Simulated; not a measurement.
Computed results, one entry a study.

```
Surface bands of Rh(111), 11 layers
1.0
     2.68701    0.00000    0.00000
     1.34350    2.32702    0.00000
     0.00000    0.00000   39.93931
Rh
11
Direct
  0.66667 0.66667 0.22429
  0.00000 0.00000 0.27896
  0.33333 0.33333 0.33422
  0.66667 0.66667 0.39014
  0.00000 0.00000 0.44507
  0.33333 0.33333 0.50000
  0.66667 0.66667 0.55493
  0.00000 0.00000 0.60986
  0.33333 0.33333 0.66578
  0.66667 0.66667 0.72104
  0.00000 0.00000 0.77571
# method: plane-wave DFT, PBE, built-in PAW (and 1 further level or step)
# program: unnamed code
# settings of one run: cutoff 420 eV, 18×18×1 k-mesh, Fermi-Dirac occupations, smearing width 0.05 eV, surface Rh(111), 11 layers
# cost: 5 runs, 38 min in all on 4 threads of Arm Neoverse V1, shared host (the runs of this entry)
# notes: The program’s warnings: xc potential rough in thin density. The slab has an inversion centre, so with spin-orbit coupling every level stays doubly degenerate, and a Rashba splitting of one face can’t be read off as a split pair. The in-plane lattice is held at a typed value, so part of the relaxation answers the strain against the functional’s own lattice constant. Image-potential states are missing at this level, since the potential falls off too fast in the vacuum.
# work function: 5.16 eV
# surface-weighted level nearest the Fermi level at the zone centre: 0.877 eV
# surface-weighted level nearest the Fermi level at K: -1.04 eV
# surface-weighted level nearest the Fermi level at M: 1.08 eV
```

[Logs are printed without paths, hosts, clocks, repeated set-up lines and the standing remarks that a program may print on its own settings, such as how far it seeks lower states.]

[Hosts, paths, dates, database ids (printed as entryN), source tags and the programs' standing remarks are cut or masked in the printed files.]

[Maps of the electrostatic potential energy from the program leave out the sawtooth potential of an applied field or a dipole correction, so their vacuum need not be flat; planar profiles and work functions include it.]
